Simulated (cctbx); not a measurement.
# Reading a Patterson map

Space group R3m (no. 160), a = 3.3890 Å, b = 3.3890 Å, c = 38.6490 Å, α = 90.00°, β = 90.00°, γ = 120.00°, content Ta3 Se6 Ti3 S6.

The data are simulated with cctbx, not measured: Mo Kα, λ = 0.71073 Å, to d = 0.6 Å, 50 % of the full sphere, strongest reflection 70000 counts, noise from counting, a 3 % proportional error and a noise floor of 15 counts (s.d.); no absorption, some extinction.

Patterson synthesis, origin scaled to 1000:

```text
Patterson group R -3 m :H
      u       v       w   height  length (A)
  0.000   0.000   0.000   1000.0     0.00
  0.000   0.000   0.458    524.1    17.71
  0.000   0.000   0.292    223.3    11.28
  0.000   0.000   0.166    188.5     6.41
  0.000   0.000   0.083     72.6     3.20
  0.000   0.000   0.249     48.2     9.61
  0.000   0.000   0.377     25.2    14.57
  0.104   0.208   0.985     20.1     0.84
  0.000   0.000   0.022     19.6     0.87
  0.083   0.167   0.019     18.7     0.87
  0.000   0.000   0.482     16.2    18.62
  0.000   0.000   0.188     15.4     7.25
  0.104   0.208   0.527     12.6    18.31
  0.000   0.000   0.397     12.5    15.35
```

**Question.** Which atom pairs make the peaks, and where is the heaviest atom?

A peak at u stands for all pairs with xi − xj = u, with weight Σ ZiZj against Σ Z² = 25911 at the origin. Peak heights follow these weights only roughly, since form factors, motion and series ripples differ, all vectors within 0.55 Å of a peak are counted as merged into it though the farther ones add only part of their weight, and F(000) is left out, which lowers the whole map:

| u | v | w | shortest length (Å) | height | 1000 ΣZiZj/ΣZ² | pairs in the cell |
| --- | --- | --- | --- | --- | --- | --- |
| 0.000 | 0.000 | 0.458 | 5.20 | 524 | 615 | 6 × Ta–Se, 3 × Ti–S |
| 0.000 | 0.000 | 0.292 | 2.53 | 223 | 357 | 6 × Ta–S, 3 × Se–Ti |
| 0.000 | 0.000 | 0.166 | 6.42 | 188 | 312 | 3 × Ta–Ti, 6 × Se–S |
| 0.000 | 0.000 | 0.083 | 3.21 | 73 | 134 | 3 × Se–Se |
| 0.000 | 0.000 | 0.249 | 3.80 | 48 | 126 | 6 × Se–S |

The table stops at ten peaks or at a height of 45, below which ripples compete. In the model behind the data Ta, the heaviest element, has 1 independent site: (0, 0, 0.0824), up to an allowed shift of origin. No listed peak is a Ta–Ta vector, so the position follows from the cell content and the cross vectors. The whole model:

| atom | mult. | x | y | z | Ueq (Å²) |
| --- | --- | --- | --- | --- | --- |
| Ta1 | 3 | 0 | 0 | 0.0824 | 0.0074 |
| Se1 | 3 | 1/3 | 2/3 | 0.2926 | 0.0134 |
| Se2 | 3 | 1/3 | 2/3 | 0.2087 | 0.0134 |
| Ti1 | 3 | 2/3 | 1/3 | 1/4 | 0.0191 |
| S1 | 3 | 2/3 | 1/3 | 0.1245 | 0.0131 |
| S2 | 3 | 1/3 | 2/3 | 0.0426 | 0.0237 |

The model is made up (kin elements in a known structure type, no relaxation), so it says nothing on whether the phase exists.

The run (cctbx, Patterson map, TaTiSe2S2) took 0.29 s on 1 thread of Arm Neoverse V2, shared host.

[Logs are printed without paths, hosts, clocks, repeated set-up lines and the standing remarks that a program may print on its own settings, such as how far it seeks lower states.]
